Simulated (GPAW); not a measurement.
## Core-hole calculation of the N K edge in wurtzite (GaN)₁₋ₓ(AlN)ₓ at x = 0.125

Aim: the N K edge in wurtzite (GaN)₁₋ₓ(AlN)ₓ at x = 0.125, one member of a composition series.

Method: X-ray absorption from dipole matrix elements to empty bands, plane-wave PAW LDA, in GPAW 26.7.0.

This is a report of a sequence of runs, with most program output left out.

### 1. The structure

The cell holds 16 atoms: 7 Ga, 8 N and 1 Al. Its edges and angles: a = 6.359 Å, b = 5.507 Å, c = 5.160 Å, α = 90.0°, β = 90.0°, γ = 90.0°. 16-atom wurtzite cell, 1 of 8 Ga sites taken by Al at random, lattice constants typed for the ends and interpolated (Vegard).

Coordinates:

```cif
data_structure
_symmetry_space_group_name_H-M 'P 1'
_symmetry_Int_Tables_number 1
_cell_length_a 6.3587
_cell_length_b 5.5068
_cell_length_c 5.1596
_cell_angle_alpha 90.000
_cell_angle_beta 90.000
_cell_angle_gamma 90.000
_cell_volume 180.67
loop_
_atom_site_label
_atom_site_type_symbol
_atom_site_fract_x
_atom_site_fract_y
_atom_site_fract_z
_atom_site_occupancy
Ga1 Ga 0.00267 0.99979 0.99965 1
N2 N 0.99808 0.33294 0.12325 1
Ga3 Ga 0.00134 0.33338 0.50387 1
N4 N 0.00316 0.00149 0.62120 1
Ga5 Ga 0.24913 0.50031 0.00546 1
N6 N 0.24940 0.83439 0.12478 1
Ga7 Ga 0.25139 0.83061 0.49760 1
N8 N 0.24871 0.49993 0.62345 1
Ga9 Ga 0.49867 0.00164 0.99886 1
N10 N 0.50338 0.33128 0.12459 1
Al11 Al 0.50112 0.33281 0.50005 1
N12 N 0.50027 0.99869 0.62442 1
Ga13 Ga 0.75109 0.50036 0.99906 1
N14 N 0.75399 0.83382 0.12371 1
Ga15 Ga 0.75099 0.83405 0.49871 1
N16 N 0.74773 0.50027 0.62030 1
```

### 2. Relaxation

The cell was built by hand, so its atoms are relaxed first: near-edge features follow bond lengths closely.

The input, relax.py:

```python
import numpy as np
from ase import Atoms
from ase.parallel import parprint, paropen
from gpaw import GPAW, PW, FermiDirac, Mixer, MixerDif, setup_paths
from ase.optimize import BFGS

atoms = Atoms('GaNGaNGaNGaNGaNAlNGaNGaN',
    cell=[[6.35875, 0, 0],
     [0, 5.506839, 0],
     [0, 0, 5.159625]],
    scaled_positions=[[0.002666, 0.999795, 0.999654],
     [0.998084, 0.332941, 0.123251],
     [0.00134, 0.333381, 0.503869],
     [0.003163, 0.001486, 0.6212],
     [0.249129, 0.500307, 0.00546],
     [0.249399, 0.834388, 0.124778],
     [0.251387, 0.830606, 0.497599],
     [0.248709, 0.499926, 0.623448],
     [0.498671, 0.001642, 0.998861],
     [0.503376, 0.331282, 0.124592],
     [0.501119, 0.332805, 0.500054],
     [0.500271, 0.998687, 0.62442],
     [0.751095, 0.500356, 0.999055],
     [0.753986, 0.833824, 0.123709],
     [0.750985, 0.83405, 0.498711],
     [0.747728, 0.500267, 0.620299]],
    pbc=True)
atoms.calc = GPAW(legacy_gpaw=True, mode=PW(500, force_complex_dtype=True), xc='LDA', setups={},
    kpts={'size': (3, 3, 3), 'gamma': True}, occupations=FermiDirac(0.08),
    charge=0, mixer=Mixer(0.1, 5, 50), maxiter=150,
    convergence={'density': 0.0001, 'eigenstates': 1e-6}, txt='relax.txt')
steps = []
opt = BFGS(atoms, logfile='-')
opt.attach(lambda: steps.append([atoms.get_potential_energy(), float(np.linalg.norm(atoms.get_forces(), axis=1).max())]))
done = opt.run(fmax=0.05, steps=30)
out = dict(done=bool(done), steps=steps, frac=atoms.get_scaled_positions().tolist())
import json
with paropen('out.json', 'w') as f:
    json.dump(out, f)
```

On the command line:

```
$ OMP_NUM_THREADS=1 mpirun -n 4 gpaw python relax.py
```

Run time: 1.8 min. Hardware: 4 MPI ranks of Arm Neoverse V1, shared host; peak memory 0.28 GiB; 7.1 min of CPU time.

In 7 steps the energy fell by 197 meV (energies extrapolated to zero smearing) and the largest force to 0.041 eV/Å. Atom 12 (N; the text counts from 1, the script from 0) is among those that moved most, by 0.07 Å.

### 3. Ground state of the crystal

A plain self-consistent run shows whether there is a gap, which decides the set-up of the core-hole run.

The input, scf.py:

```python
import numpy as np
from ase import Atoms
from ase.parallel import parprint, paropen
from gpaw import GPAW, PW, FermiDirac, Mixer, MixerDif, setup_paths
from gpaw.test import gen
setup_paths.insert(0, '.')
gen('N', name='nch1s', xcname='LDA', corehole=(1, 0, 0), write_xml=True)
from gpaw.mpi import world
world.barrier()

atoms = Atoms('GaNGaNGaNGaNGaNAlNGaNGaN',
    cell=[[6.35875, 0, 0],
     [0, 5.506839, 0],
     [0, 0, 5.159625]],
    scaled_positions=[[0.0011204, 0.9997069, 0.0006382],
     [0.0002987, 0.3344694, 0.1219291],
     [0.0002866, 0.3344853, 0.5013448],
     [0.0010626, 0.9985406, 0.622153],
     [0.2526227, 0.4986147, 0.0005856],
     [0.2519064, 0.8327873, 0.1221638],
     [0.2531845, 0.832408, 0.5011163],
     [0.2580979, 0.4948716, 0.6205813],
     [0.5009042, 0.0029665, 0.9998625],
     [0.5006753, 0.3330739, 0.1366276],
     [0.5004069, 0.3329468, 0.5009653],
     [0.5009478, 0.0106997, 0.6206339],
     [0.748242, 0.4989437, 0.9998041],
     [0.750169, 0.8329902, 0.12162],
     [0.748819, 0.832909, 0.5004694],
     [0.7423728, 0.495402, 0.6199988]],
    pbc=True)
atoms.calc = calc = GPAW(legacy_gpaw=True, mode=PW(500, force_complex_dtype=True), xc='LDA', setups={1: 'nch1s'},
    kpts={'size': (4, 5, 5), 'gamma': True}, occupations=FermiDirac(0.05),
    charge=0, mixer=Mixer(0.1, 5, 50), maxiter=150,
    convergence={'density': 0.0001, 'eigenstates': 1e-6}, txt='scf.txt')
energy = atoms.get_potential_energy() + calc.get_reference_energy()
ef = calc.get_fermi_level()
out = dict(energy=energy, fermi=ef, forces=atoms.get_forces().tolist())
parprint(f'all-electron energy {energy:.4f} eV, Fermi level {ef:.4f} eV')
ev = np.array([[calc.get_eigenvalues(k, s) for k in range(len(calc.get_ibz_k_points()))] for s in range(calc.get_number_of_spins())])
out['homo'], out['lumo'], out['counts'] = ev[ev < ef].max(), ev[ev > ef].min(), sorted(set((ev < ef).sum((0, 2)).tolist()))
out['filled'] = (ev[:, 0] < ef).sum(1).tolist()
import json
with paropen('out.json', 'w') as f:
    json.dump(out, f)
```

On the command line:

```
$ OMP_NUM_THREADS=1 mpirun -n 4 gpaw python scf.py
```

Wall time 82 s (4 MPI ranks); peak memory 0.33 GiB.

The mesh shows a gap of 2.18 eV. The excited electron is kept all the same, so that all members of the series, with or without a gap, are treated alike.

### 4. Cell without a hole, the energy reference

The photon energy needs a difference of total energies, so the cell and mesh of the coming hole run are first run without a hole.

scf.py: that of step 3 with these lines changed.

```diff
@@ -32,3 +32,3 @@
 atoms.calc = calc = GPAW(legacy_gpaw=True, mode=PW(500, force_complex_dtype=True), xc='LDA', setups={1: 'nch1s'},
-    kpts={'size': (4, 5, 5), 'gamma': True}, occupations=FermiDirac(0.05),
+    kpts={'size': (3, 3, 3), 'gamma': True}, occupations=FermiDirac(0.02),
     charge=0, mixer=Mixer(0.1, 5, 50), maxiter=150,
```

Wall time 28 s (4 MPI ranks); peak memory 0.27 GiB; 1.9 min of CPU time.

Reference energy: -388110.389 eV with the cores included.

### 5. Spectrum with XCH, N atom 2

The holes are 5.2 Å apart. In GPAW the data set carries the hole's charge, so charge=0 means a charged cell and charge=-1 a neutral one. The excited electron is kept in the cell, where it fills the lowest empty states and screens the hole. After the field has converged, empty bands are computed with the density fixed and the dipole matrix elements are summed.

The absorber has 3 Ga at 1.95 Å and 1 Ga at 1.96 Å (tetrahedral).

The input, xas.py:

```python
import numpy as np
from ase import Atoms
from ase.parallel import parprint, paropen
from gpaw import GPAW, PW, FermiDirac, Mixer, MixerDif, setup_paths
from gpaw.test import gen
setup_paths.insert(0, '.')
gen('N', name='fch1s', xcname='LDA', corehole=(1, 0, 1), write_xml=True)
from gpaw.mpi import world
world.barrier()

atoms = Atoms('GaNGaNGaNGaNGaNAlNGaNGaN',
    cell=[[6.35875, 0, 0],
     [0, 5.506839, 0],
     [0, 0, 5.159625]],
    scaled_positions=[[0.0011204, 0.9997069, 0.0006382],
     [0.0002987, 0.3344694, 0.1219291],
     [0.0002866, 0.3344853, 0.5013448],
     [0.0010626, 0.9985406, 0.622153],
     [0.2526227, 0.4986147, 0.0005856],
     [0.2519064, 0.8327873, 0.1221638],
     [0.2531845, 0.832408, 0.5011163],
     [0.2580979, 0.4948716, 0.6205813],
     [0.5009042, 0.0029665, 0.9998625],
     [0.5006753, 0.3330739, 0.1366276],
     [0.5004069, 0.3329468, 0.5009653],
     [0.5009478, 0.0106997, 0.6206339],
     [0.748242, 0.4989437, 0.9998041],
     [0.750169, 0.8329902, 0.12162],
     [0.748819, 0.832909, 0.5004694],
     [0.7423728, 0.495402, 0.6199988]],
    pbc=True)
atoms.calc = calc = GPAW(legacy_gpaw=True, mode=PW(500, force_complex_dtype=True), xc='LDA', setups={1: 'fch1s'},
    kpts={'size': (3, 3, 3), 'gamma': True}, occupations=FermiDirac(0.04),
    charge=-1, mixer=Mixer(0.1, 5, 50), maxiter=150,
    convergence={'density': 0.0001, 'eigenstates': 1e-6}, txt='scf.txt')
energy = atoms.get_potential_energy() + calc.get_reference_energy()
ef = calc.get_fermi_level()
out = dict(energy=energy, fermi=ef, forces=atoms.get_forces().tolist())
parprint(f'all-electron energy {energy:.4f} eV, Fermi level {ef:.4f} eV')
ev = np.array([[calc.get_eigenvalues(k, s) for k in range(len(calc.get_ibz_k_points()))] for s in range(calc.get_number_of_spins())])
out['homo'], out['lumo'], out['counts'] = ev[ev < ef].max(), ev[ev > ef].min(), sorted(set((ev < ef).sum((0, 2)).tolist()))
out['filled'] = (ev[:, 0] < ef).sum(1).tolist()

from ase.units import Ha
from gpaw.xas import dipole_matrix_elements
nb = int(calc.get_number_of_electrons() / 2) + 94
top, nb = nb, nb + 8 + nb // 12
nscf = calc.fixed_density(kpts={'size': (4, 4, 5), 'gamma': True}, nbands=nb,
    convergence={'bands': top, 'eigenstates': 5e-3}, maxiter=60, txt='nscf.txt')
cell = atoms.cell.array
ops = [cell.T @ U.T @ np.linalg.inv(cell.T) for U in nscf.wfs.kd.symmetry.op_scc]
filled = [32]  # bands filled in the ground state, by spin
E = np.arange(-6, 30, 0.1)
fwhm = np.interp(E, [4, 25], [0.9, 3.5])
Y, X, zero, highest = 0, 0, 1e9, 1e9
for spin in range(nscf.get_number_of_spins()):
    wfs = nscf.wfs
    mine = wfs.bd.get_slice()  # this rank's bands
    A = dipole_matrix_elements(wfs.setups[1])
    eps = np.zeros((wfs.kd.nibzkpts, nb))
    d = np.zeros((3, A.shape[1], wfs.kd.nibzkpts, nb), complex)
    for kpt in wfs.kpt_u:
        if kpt.s == spin and 1 in kpt.P_ani:
            eps[kpt.k, mine] = kpt.eps_n * Ha
            d[:, :, kpt.k, mine] = (kpt.weight * wfs.nspins / 2) ** 0.5 * np.inner(A, kpt.P_ani[1])
    world.sum(eps)
    world.sum(d)
    T = np.einsum('amkn,bmkn->abkn', d, d.conj()).real
    T = sum(np.einsum('ai,ijkn,bj->abkn', R, T, R) for R in ops) / len(ops)
    empty = np.ones_like(eps, bool) & (np.arange(nb) >= filled[spin])
    zero, highest = min(zero, eps[empty].min()), min(highest, eps[:, top - 1].min())
    lines = [(eps, T, empty)] if spin == 0 else lines + [(eps, T, empty)]
for eps, T, empty in lines:
    f = np.einsum('aakn->akn', T).reshape(3, -1)
    x = eps.ravel() - zero
    w = np.interp(x, E, fwhm) / 2.35482
    g = np.exp(-0.5 * ((E[:, None] - x) / w) ** 2) / (w * (2 * np.pi) ** 0.5)
    Y = Y + (f * empty.ravel()) @ g.T
    X = X + (f * ~empty.ravel()) @ g.T
out.update(E=E.round(2).tolist(), xas=Y.tolist(), xes=X.tolist(), zero=zero, valid=highest - zero, nk=len(eps), nb=nb)
for i in range(0, len(E), 10):
    parprint(f'{E[i]:7.2f}', *(f'{v:10.3e}' for v in Y[:, i]))
import json
with paropen('out.json', 'w') as f:
    json.dump(out, f)
```

On the command line:

```
$ OMP_NUM_THREADS=1 mpirun -n 4 gpaw python xas.py
```

Wall time 2.6 min (4 MPI ranks); peak memory 0.48 GiB; 11 min of CPU time.

The N K spectrum, N atom 2, excited-electron core hole (neutral cell) (energy from the bottom of the conduction band, which holds the excited electron; intensity scaled to a mean of 1 over the first 20 eV):

```
E (eV)  isotropic  ε ∥ x  ε ∥ y  ε ∥ z
  -2.0       0.00   0.00   0.00   0.00
  -1.5       0.00   0.00   0.00   0.00
  -1.0       0.00   0.00   0.00   0.00
  -0.5       0.00   0.00   0.00   0.00
   0.0       0.00   0.01   0.00   0.00
   0.5       0.03   0.04   0.02   0.02
   1.0       0.09   0.11   0.09   0.06
   1.5       0.19   0.24   0.19   0.15
   2.0       0.49   0.62   0.40   0.44
   2.5       1.30   1.34   1.15   1.42
   3.0       2.13   1.96   1.73   2.70
   3.5       2.37   2.11   2.12   2.87
   4.0       2.51   2.43   2.74   2.35
   4.5       2.75   2.70   3.33   2.23
   5.0       3.15   3.17   3.81   2.49
   5.5       2.79   3.04   3.03   2.29
   6.0       2.06   2.32   1.80   2.06
   6.5       1.56   1.68   1.20   1.80
   7.0       1.41   1.32   1.12   1.78
   7.5       1.41   1.24   1.07   1.90
   8.0       1.22   1.09   0.98   1.60
   8.5       0.95   0.86   0.94   1.05
   9.0       0.81   0.77   0.99   0.68
   9.5       0.79   0.81   1.04   0.51
  10.0       0.81   0.92   1.06   0.44
  10.5       0.83   1.01   1.05   0.44
  11.0       0.83   1.03   0.98   0.49
  11.5       0.78   0.95   0.83   0.55
  12.0       0.67   0.77   0.64   0.61
  12.5       0.56   0.57   0.48   0.63
  13.0       0.46   0.41   0.36   0.61
  13.5       0.38   0.30   0.29   0.56
  14.0       0.34   0.25   0.26   0.50
  14.5       0.33   0.26   0.27   0.46
  15.0       0.36   0.30   0.31   0.46
  15.5       0.40   0.35   0.37   0.49
  16.0       0.45   0.40   0.42   0.54
  16.5       0.48   0.43   0.45   0.58
  17.0       0.51   0.45   0.47   0.61
  17.5       0.55   0.48   0.50   0.66
  18.0       0.60   0.54   0.55   0.70
  18.5       0.66   0.63   0.62   0.73
  19.0       0.72   0.71   0.70   0.74
  19.5       0.76   0.79   0.77   0.73
  20.0       0.81   0.86   0.84   0.72
  20.5       0.86   0.93   0.91   0.73
  21.0       0.92   0.99   0.99   0.78
  21.5       0.97   1.04   1.04   0.84
  22.0       1.00   1.05   1.05   0.90
  22.5       0.99   1.01   1.01   0.95
  23.0       0.94   0.93   0.92   0.95
  23.5       0.86   0.83   0.82   0.93
  24.0       0.78   0.74   0.73   0.88
  24.5       0.72   0.67   0.66   0.83
  25.0       0.68   0.64   0.63   0.78
```

Main maxima below 24 eV (height): 5.1 eV (3.16) and 22.1 eV (1.00). A K edge sees empty p states on the absorber.

The total-energy difference is 403.01 eV. One term is added: -7.76 eV, since the hole is spin-paired here and a spin-polarised one costs that much less in the free atom (computed apart). The photon energy is then 395.25 eV. The functional leaves an error in such absolute values: in the free atom LDA prices this hole 3.5 eV below PBE (computed apart), and PBE is itself good to a few eV.

### 6. Cell without a hole, the energy reference

The absorbing element, whose data set is made anew, changes for the next run, so it gets a reference energy of its own.

scf.py: that of step 4 with these lines changed.

```diff
@@ -6,3 +6,3 @@
 setup_paths.insert(0, '.')
-gen('N', name='nch1s', xcname='LDA', corehole=(1, 0, 0), write_xml=True)
+gen('Ga', name='nch1s', xcname='LDA', corehole=(1, 0, 0), write_xml=True)
 from gpaw.mpi import world
@@ -31,3 +31,3 @@
     pbc=True)
-atoms.calc = calc = GPAW(legacy_gpaw=True, mode=PW(500, force_complex_dtype=True), xc='LDA', setups={1: 'nch1s'},
+atoms.calc = calc = GPAW(legacy_gpaw=True, mode=PW(500, force_complex_dtype=True), xc='LDA', setups={0: 'nch1s'},
     kpts={'size': (3, 3, 3), 'gamma': True}, occupations=FermiDirac(0.02),
```

On the command line:

```
$ OMP_NUM_THREADS=1 mpirun -n 4 gpaw python scf.py
```

The job ended after 29 s (4 MPI ranks; peak memory 0.27 GiB).

Reference energy: -388110.389 eV with the cores included.

### 7. Spectrum with XCH, Ga atom 1

The holes are 5.2 Å apart. The excited electron is kept in the cell, where it fills the lowest empty states and screens the hole. After the field has converged, empty bands are computed with the density fixed and the dipole matrix elements are summed.

The absorber has 3 N at 1.94 Å and 1 N at 1.95 Å (tetrahedral).

xas.py: that of step 5 with these lines changed.

```diff
@@ -6,3 +6,3 @@
 setup_paths.insert(0, '.')
-gen('N', name='fch1s', xcname='LDA', corehole=(1, 0, 1), write_xml=True)
+gen('Ga', name='fch1s', xcname='LDA', corehole=(1, 0, 1), write_xml=True)
 from gpaw.mpi import world
@@ -31,3 +31,3 @@
     pbc=True)
-atoms.calc = calc = GPAW(legacy_gpaw=True, mode=PW(500, force_complex_dtype=True), xc='LDA', setups={1: 'fch1s'},
+atoms.calc = calc = GPAW(legacy_gpaw=True, mode=PW(500, force_complex_dtype=True), xc='LDA', setups={0: 'fch1s'},
     kpts={'size': (3, 3, 3), 'gamma': True}, occupations=FermiDirac(0.04),
@@ -53,3 +53,3 @@
 E = np.arange(-6, 30, 0.1)
-fwhm = np.interp(E, [4, 25], [0.9, 3.5])
+fwhm = np.interp(E, [4, 25], [1.82, 3.5])
 Y, X, zero, highest = 0, 0, 1e9, 1e9
@@ -58,3 +58,3 @@
     mine = wfs.bd.get_slice()  # this rank's bands
-    A = dipole_matrix_elements(wfs.setups[1])
+    A = dipole_matrix_elements(wfs.setups[0])
     eps = np.zeros((wfs.kd.nibzkpts, nb))
@@ -62,5 +62,5 @@
     for kpt in wfs.kpt_u:
-        if kpt.s == spin and 1 in kpt.P_ani:
+        if kpt.s == spin and 0 in kpt.P_ani:
             eps[kpt.k, mine] = kpt.eps_n * Ha
-            d[:, :, kpt.k, mine] = (kpt.weight * wfs.nspins / 2) ** 0.5 * np.inner(A, kpt.P_ani[1])
+            d[:, :, kpt.k, mine] = (kpt.weight * wfs.nspins / 2) ** 0.5 * np.inner(A, kpt.P_ani[0])
     world.sum(eps)
```

On the command line:

```
$ OMP_NUM_THREADS=1 mpirun -n 4 gpaw python xas.py
```

Run time: 2.6 min. Hardware: 4 MPI ranks; peak memory 0.48 GiB.

The Ga K spectrum, Ga atom 1, excited-electron core hole (neutral cell) (energy from the bottom of the conduction band, which holds the excited electron; intensity scaled to a mean of 1 over the first 20 eV):

```
E (eV)  isotropic  ε ∥ x  ε ∥ y  ε ∥ z
  -2.0       0.00   0.00   0.00   0.00
  -1.4       0.00   0.00   0.00   0.00
  -0.8       0.00   0.00   0.00   0.00
  -0.2       0.00   0.00   0.00   0.00
   0.4       0.02   0.02   0.02   0.03
   1.0       0.10   0.10   0.11   0.10
   1.6       0.32   0.32   0.33   0.30
   2.2       0.68   0.69   0.70   0.64
   2.8       1.01   1.02   1.02   0.98
   3.4       1.11   1.09   1.10   1.14
   4.0       1.04   0.97   0.98   1.16
   4.6       1.02   0.88   0.89   1.29
   5.2       1.16   0.96   0.94   1.56
   5.8       1.39   1.17   1.15   1.87
   6.4       1.69   1.50   1.50   2.06
   7.0       1.97   1.95   1.99   1.98
   7.6       2.07   2.27   2.35   1.59
   8.2       1.89   2.25   2.33   1.10
   8.8       1.56   1.92   1.96   0.79
   9.4       1.26   1.53   1.51   0.74
  10.0       1.10   1.23   1.18   0.88
  10.6       1.04   1.04   0.99   1.09
  11.2       0.99   0.91   0.86   1.20
  11.8       0.90   0.79   0.74   1.16
  12.4       0.77   0.67   0.63   1.00
  13.0       0.65   0.57   0.54   0.83
  13.6       0.58   0.51   0.50   0.72
  14.2       0.58   0.50   0.52   0.70
  14.8       0.63   0.55   0.57   0.76
  15.4       0.71   0.62   0.66   0.86
  16.0       0.80   0.71   0.74   0.96
  16.6       0.88   0.79   0.82   1.05
  17.2       0.96   0.87   0.90   1.11
  17.8       1.03   0.96   0.99   1.13
  18.4       1.06   1.04   1.07   1.08
  19.0       1.06   1.09   1.11   0.97
  19.6       1.01   1.09   1.10   0.85
  20.2       0.96   1.07   1.05   0.75
  20.8       0.91   1.03   1.00   0.70
  21.4       0.87   0.98   0.94   0.68
  22.0       0.82   0.92   0.88   0.66
  22.6       0.78   0.86   0.82   0.66
  23.2       0.75   0.80   0.77   0.67
  23.8       0.73   0.75   0.73   0.72
  24.4       0.74   0.71   0.71   0.80
  25.0       0.76   0.69   0.71   0.89
```

Main maxima below 24 eV (height): 3.4 eV (1.11), 7.6 eV (2.07) and 18.6 eV (1.06). 

The energy difference (zero at 10382 eV) isn't read as a photon energy: for so heavy an absorber the terms left out (the hole's spin, the functional's error) amount to tens of eV or more.

### 8. Outcome

- absorber and edge: N K, atom 2 of the ground-state input (counted from 1)
- surroundings: 3 Ga at 1.95 Å and 1 Ga at 1.96 Å (tetrahedral)
- highest intensity below 16 eV: 5.1 eV above the zero, height 3.16
- photon energy of the zero, with the added terms: 395.3 eV (raw 403.0 eV; LDA puts this hole about 4 eV below PBE, itself good to a few eV)

In words: The N K edge of atom 2, with 3 Ga at 1.95 Å and 1 Ga at 1.96 Å (tetrahedral), has its highest intensity of the first 16 eV at 5.1 eV above the zero, near 400 eV in photon energy (LDA puts this hole about 4 eV below PBE, itself good to a few eV), 3.2 times the mean level of the first 20 eV (Gaussian full width 0.9 eV up to 4 eV, rising linearly to 3.5 eV at 25 eV). At the N K edge of atom 2 polarisation matters most near 4.9 eV, where the curves differ by 1.3 on this scale. The holes are only 5.2 Å apart, so the shape is probably not converged with cell size; no larger cell was run here. The mesh is coarse (0.29 Å⁻¹ between points), so small maxima may be mesh ripples.

[Logs are printed without paths, hosts, clocks, repeated set-up lines and the standing remarks that a program may print on its own settings, such as how far it seeks lower states.]

[Hosts, paths, dates, database ids (printed as entryN), source tags and the programs' standing remarks are cut or masked in the printed files.]

[Lists of maxima count a maximum above −3 eV only where it reaches 4 % of the highest in the window and stands out from its surroundings by 2 % of it (1.5 % where it reaches 55 %); shoulders and weaker maxima are passed over, and of the rest the first, up to two pre-edge ones and the few strongest are named.]
